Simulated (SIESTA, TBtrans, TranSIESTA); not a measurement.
# 7 atomic layers of InAs(001), As-terminated, between W(100) leads (relaxed at zero bias, lead layers held): electron transport, part 4 of 4

A study of how the conductance of 7 atomic layers of InAs(001), As-terminated, between W(100) leads (relaxed at zero bias, lead layers held) changes with the level of theory. The current runs along the third cell vector; the first and last atoms are layers of the leads.

SIESTA 5.4.2, TranSIESTA 5.4.2 and TBtrans 5.4.2; PBE, numerical atomic orbitals (DZP), PseudoDojo norm-conserving files converted to PSML; other levels are named step by step (the session's first sound run).

So far, conductance (G₀): step 6 (T(E) at 0 V) 0.132; step 8 (case basis SZP, periodic cell) 0.134; step 10 (LDA PseudoDojo norm-conserving, case functional LDA, periodic …) 0.129.

## (11) Self-consistent junction, 0 V

This step: PBE, numerical atomic orbitals (DZP), PseudoDojo norm-conserving files converted to PSML; periodic run of the junction (SIESTA 5.4.2).

 The transverse mesh named in this case acts in the transmission step alone.

File DEV.fdf:

```
SystemLabel DEV
NumberOfAtoms 33
NumberOfSpecies 3
%block ChemicalSpeciesLabel
  1 74 W
  2 33 As
  3 49 In
%endblock ChemicalSpeciesLabel
LatticeConstant 1.0 Ang
%block LatticeVectors
  4.497199 0.000000 0.000000
  0.000000 4.497199 0.000000
  0.000000 0.000000 31.766423
%endblock LatticeVectors
AtomicCoordinatesFormat Ang
%block AtomicCoordinatesAndAtomicSpecies
  0.000000 0.000000 0.795000 1
  2.248600 2.248600 0.795000 1
  2.248600 0.000000 2.385000 1
  0.000000 2.248600 2.385000 1
  0.000000 0.000000 3.975000 1
  2.248600 2.248600 3.975000 1
  2.248600 0.000000 5.565000 1
  0.000000 2.248600 5.565000 1
  0.000000 0.000001 7.119958 1
  2.248600 2.248600 7.196925 1
  2.248600 0.000000 8.703804 1
  0.000000 2.248600 8.659666 1
  -0.000000 -0.000000 10.091621 2
  2.248600 0.000000 11.967289 3
  2.248600 2.248600 13.525731 2
  0.000000 2.248600 15.086344 3
  0.000000 0.000000 16.646213 2
  2.248600 0.000000 18.200722 3
  2.248600 2.248600 20.076172 2
  2.248600 -0.000000 21.469418 1
  -0.000000 2.248591 21.512595 1
  0.000001 -0.000001 22.976916 1
  2.248600 2.248600 23.053779 1
  2.248600 0.000001 24.610993 1
  0.000001 2.248600 24.611907 1
  0.000000 0.000000 26.201423 1
  2.248600 2.248600 26.201423 1
  2.248600 0.000000 27.791423 1
  0.000000 2.248600 27.791423 1
  0.000000 0.000000 29.381423 1
  2.248600 2.248600 29.381423 1
  2.248600 0.000000 30.971423 1
  0.000000 2.248600 30.971423 1
%endblock AtomicCoordinatesAndAtomicSpecies
XC.Functional GGA
XC.Authors PBE
PAO.BasisSize DZP
PAO.EnergyShift 0.01 Ry
PAO.SplitNorm 0.15
Mesh.Cutoff 300 Ry
ElectronicTemperature 300 K
Spin non-polarized
MaxSCFIterations 200
SCF.MustConverge true
SCF.DM.Tolerance 0.0001
SCF.H.Tolerance 0.001 eV
SCF.Mixer.Method Pulay
SCF.Mixer.Weight 0.05
SCF.Mixer.History 10
WriteMullikenPop 1
%block kgrid.MonkhorstPack
  6 0 0 0.0
  0 6 0 0.0
  0 0 2 0.0
%endblock kgrid.MonkhorstPack
%block TS.Elecs
  Left
  Right
%endblock TS.Elecs
%block TS.Elec.Left
  HS ELEC.TSHS
  DM-init bulk
  chemical-potential Left
  semi-inf-direction -A3
  electrode-position 1
  bulk true
  Eta 0.0001 eV
  Out-of-core true
  tbt.Out-of-core false
%endblock TS.Elec.Left
%block TS.Elec.Right
  HS ELEC.TSHS
  DM-init bulk
  chemical-potential Right
  semi-inf-direction +A3
  electrode-position end -1
  bulk true
  Eta 0.0001 eV
  Out-of-core true
  tbt.Out-of-core false
%endblock TS.Elec.Right
%block TS.ChemPots
  Left
  Right
%endblock TS.ChemPots
%block TS.ChemPot.Left
  mu V/2
  contour.eq
    begin
      C-Left
      T-Left
    end
%endblock TS.ChemPot.Left
%block TS.Contour.C-Left
  part circle
  from -100.0 eV + V/2 to -10 kT + V/2
  points 40
  method g-legendre
%endblock TS.Contour.C-Left
%block TS.Contour.T-Left
  part tail
  from prev to inf
  points 10
  method g-fermi
%endblock TS.Contour.T-Left
%block TS.ChemPot.Right
  mu -V/2
  contour.eq
    begin
      C-Right
      T-Right
    end
%endblock TS.ChemPot.Right
%block TS.Contour.C-Right
  part circle
  from -100.0 eV - V/2 to -10 kT - V/2
  points 40
  method g-legendre
%endblock TS.Contour.C-Right
%block TS.Contour.T-Right
  part tail
  from prev to inf
  points 10
  method g-fermi
%endblock TS.Contour.T-Right
TS.Elecs.Neglect.Principal true
TS.Contours.Eq.Pole 2.5 eV
%block TS.Contours.nEq
  neq
%endblock TS.Contours.nEq
%block TS.Contour.nEq.neq
  part line
  from -|V|/2 - 5 kT to |V|/2 + 5 kT
  delta 0.02 eV
  method mid-rule
%endblock TS.Contour.nEq.neq
Diag.ParallelOverK true
SaveElectrostaticPotential true
DM.UseSaveDM true
SolutionMethod diagon
TS.HS.Save true
```

On the command line:

```console
OMP_NUM_THREADS=1 mpirun -n 4 siesta DEV.fdf > dense.scf0.out
```

The program printed:

```text
[...]
initatomlists: Number of atoms, orbitals, and projectors:     33   620   958
siesta: k-grid: Number of k-points = 46
Attempting to read DM from file... Failed...
InitMesh: MESH = 48 x 48 x 360 = 829440
[...]
iscf     Eharris(eV)        E_KS(eV)     FreeEng(eV)     dDmax    Ef(eV) dHmax(eV)
[...]
scf:   25   -70602.134442   -70602.134438   -70602.163468  0.000031 -3.231534  0.002101
   scf:   26   -70602.134462   -70602.134450   -70602.163471  0.000149 -3.231600  0.001063
   scf:   27   -70602.134454   -70602.134452   -70602.163471  0.000020 -3.231605  0.001095
   scf:   28   -70602.134454   -70602.134453   -70602.163471  0.000019 -3.231607  0.000818
[...]
SCF Convergence by DM+H criterion
max |DM_out - DM_in|         :     0.0000190744
max |H_out - H_in|      (eV) :     0.0008184269
SCF cycle converged after 28 iterations
siesta:         Total =  -70602.134453
siesta:         Fermi =      -3.231607
Job completed
```

Elapsed: 5.9 min, on 4 MPI ranks of Arm Neoverse V2, shared host; peak memory 1.7 GiB.

Counted from each run's Fermi level, the end layer's on-site energies lie 0.045 eV from those of the bulk electrode, a small step on average.

## (12) T(E) at 0 V (run 3)

This step: PBE, numerical atomic orbitals (DZP), PseudoDojo norm-conserving files converted to PSML; Hamiltonian of the periodic cell between leads' self-energies (TBtrans 5.4.2).

File TBT.fdf:

```
TS.Voltage 0 eV
TBT.HS DEV.TSHS
%block TBT.k
  24 0 0 0.0
  0 24 0 0.0
  0 0 1 0.0
%endblock TBT.k
%block TBT.Contour.line
  from -0.62 eV to 0.62 eV
  delta 0.04 eV
  method mid-rule
%endblock TBT.Contour.line
TBT.T.Bulk true
TBT.DOS.Gf true
TBT.T.Eig 0
TBT.Elecs.Eta 0.0001 eV
%include DEV.fdf
```

On the command line:

```console
OMP_NUM_THREADS=1 mpirun -n 4 tbtrans TBT.fdf > dense.tbt0.out
```

The program printed:

```text
[set-up: chosen lines alone; mixer, timer, moment and ruler lines and repeats of a warning are left out throughout]
                           *  WELCOME TO TBtrans  *
reinit: Reading from file TBT.fdf
reinit: System Label: DEV
tbt: Number of transport k-points = 290
tbt: Electronic temperature (reference)             =  300.0000 K
tbt: No applied bias
tbt:           >> Electrodes <<
tbt: >> Left
tbt:   Chemical shift                               =    0.000000 eV
tbt:   Electronic temperature                       =  300.000000 K
[...]
tbt:   Electronic temperature                       =  300.000000 K
tbt:   Electrode self-energy imaginary Eta          =  0.1000E-03 eV
ts:              >> TBtrans contour <<
 Left principal cell is perfect!
 Right principal cell is perfect!
Region (17): [A]-device
  [ 9 -- 25 ]
  [ 1 -- 8 ]
  [ 9 -- 14 ]
  [ 26 -- 33 ]
  [ 18 -- 25 ]
Region (4): [TRI] device region
tbt: [memory] sum of electrode and sparse: 20.064 MB
tbt: Estimated file size of DEV.TBT.nc: 21.381 MB
[...]
Currents (ensure entire Fermi function window):
Left -> Right, V [V] / I [A]:  0.00000     V /  0.00000     A
Left -> Right, V [V] / P [W]:  0.00000     V /  0.00000     W
```

It took 14 min on 4 MPI ranks; peak memory 0.27 GiB.

One spin. The transmission by energy, zero at the Fermi level:

```csv
energy (eV),transmission
-0.600,0.0782
-0.560,0.104
-0.520,0.147
-0.480,0.106
-0.440,0.134
-0.400,0.176
-0.360,0.196
-0.320,0.202
-0.280,0.166
-0.240,0.140
-0.200,0.159
-0.160,0.137
-0.120,0.158
-0.080,0.147
-0.040,0.134
0.000,0.139
0.040,0.138
0.080,0.125
0.120,0.134
0.160,0.157
0.200,0.170
0.240,0.144
0.280,0.131
0.320,0.111
0.360,0.0966
0.400,0.0962
0.440,0.0934
0.480,0.0895
0.520,0.0877
0.560,0.0979
0.600,0.0988
```

The conductance is 0.138 G0, 4.1 % over that of the case periodic cell. The layers next to the electrodes carry up to 4.3 times the density of states of their neighbours, as a mean over the energy window, which a clean join to the bulk electrodes would not give, so these densities of states aren't the junction's own. In two junctions of this kind that were run again with their own Hamiltonian in the electrode layers, the excess vanished and the conductance moved by 4 and 5 % (one of them with a smaller broadening too); single k-points can move more. Per area that is a resistance of 0.0190 Ω µm², or 17.9 fΩ m² once the contact resistance of the lead's 2.403 channels (thermal mean) is taken off.

## (13) Levels compared

This step: transmission of one junction over levels of basis, functional and code, with cost (SIESTA post-processed).

The levels are set side by side. They share one geometry, unless a row names other leads, so they differ by the settings that each row names.

Times from shared hosts; unsound rungs are left out. Ladder, by row:

```csv
level,program,"T at E_F, sum over listed spins",conductance (G0),r.m.s. of T(E) from the first row,"core-minutes, all zero-bias steps"
periodic cell,TBtrans,0.1225,0.1323,0,40.28
"basis SZP, periodic cell",TBtrans,0.1282,0.134,0.02803,15.6
"functional LDA, periodic cell",TBtrans,0.1154,0.1288,0.01644,38.27
"periodic cell, transverse k mesh 24×24",TBtrans,0.1393,0.1377,0.02542,81.79
```

1e-10 stands for smaller values and for energies where a level's lead has no channel. The transmission by energy, zero at the Fermi level:

```csv
energy (eV),periodic cell,"basis SZP, periodic cell","functional LDA, periodic cell","periodic cell, transverse k mesh …"
-0.600,0.0741,0.0644,0.0857,0.0782
-0.560,0.0895,0.0818,0.0740,0.104
-0.520,0.0843,0.132,0.120,0.147
-0.480,0.144,0.153,0.161,0.106
-0.440,0.126,0.118,0.156,0.134
-0.400,0.191,0.191,0.186,0.176
-0.360,0.184,0.165,0.150,0.196
-0.320,0.192,0.179,0.168,0.202
-0.280,0.129,0.130,0.128,0.166
-0.200,0.159,0.157,0.161,0.159
-0.160,0.154,0.160,0.140,0.137
-0.120,0.206,0.196,0.193,0.158
-0.080,0.173,0.168,0.160,0.147
-0.040,0.127,0.121,0.115,0.134
0.000,0.122,0.128,0.115,0.139
0.040,0.129,0.138,0.136,0.138
0.080,0.140,0.142,0.162,0.125
0.120,0.156,0.141,0.154,0.134
0.160,0.186,0.113,0.181,0.157
0.200,0.176,0.0988,0.167,0.170
0.280,0.123,0.106,0.122,0.131
0.320,0.0711,0.0589,0.0682,0.111
0.360,0.0550,0.0592,0.0693,0.0966
0.400,0.0544,0.0517,0.0588,0.0962
0.440,0.0744,0.0359,0.108,0.0934
0.480,0.0940,0.0384,0.0935,0.0895
0.520,0.0813,0.0766,0.0862,0.0877
0.560,0.0842,0.0667,0.100,0.0979
0.600,0.105,0.0815,0.133,0.0988
```

## (14) What came out

```yaml
conductance_periodic_cell: 0.132 G₀
conductance_basis_szp_periodic_cell: 0.134 G₀
conductance_functional_lda_periodic_cell: 0.129 G₀
conductance_periodic_cell_transverse_k_mesh_24x24: 0.138 G₀
largest_force_component_left_on_a_free_atom_in_the_relaxation_shown_at_its_settings: 0.0794 eV/Å
```

What this shows: The conductance is 0.132 G0 by periodic cell and spans 0.129 (functional LDA, periodic cell) to 0.138 G0 (periodic cell, transverse k mesh 24×24) over the 4 levels of the ladder counted here; side tests aren't counted. So the choice hardly matters here. In the case periodic cell the junction passes 5.3 % of what the lead's channels allow. Among rungs that give a conductance the cost spans 16 to 82 core-minutes on shared hosts, where costs within about 30 % count as alike and the number of cycles enters too; among the ladder's rungs the cheapest within 10 % of the conductance by periodic cell is basis SZP, periodic cell, a match at the Fermi level that need not hold over the whole curve. In the case periodic cell T(E) doesn't run one way near the Fermi level; it lies from 0.12 to 0.17 within 0.08 eV. T(E) is not on one transverse mesh throughout (12×12 and 24×24), so differences between cases hold the meshes' errors too. The join to the bulk electrodes is poor in 3 of the transmission runs shown, as the density of states beside them shows, so differences of a few per cent between cases aren't significant. The barrier is strained to the lead's lattice, with one termination and registry; semilocal functionals give it too small a gap. Spin-orbit coupling is left out. Of the session's 16 records, 4 are not shown: repeated electrode runs and relaxations, cycles of the same form as earlier ones, some side tests of settings, or summaries that rest on unsound runs.

[Logs are printed without paths, hosts, clocks, repeated set-up lines and the standing remarks that a program may print on its own settings, such as how far it seeks lower states.]

[Hosts, paths, dates, database ids (printed as entryN), source tags and the programs' standing remarks are cut or masked in the printed files.]

[The hand estimate by Mott's formula is printed only where it lies within 25 % of the full integral.]
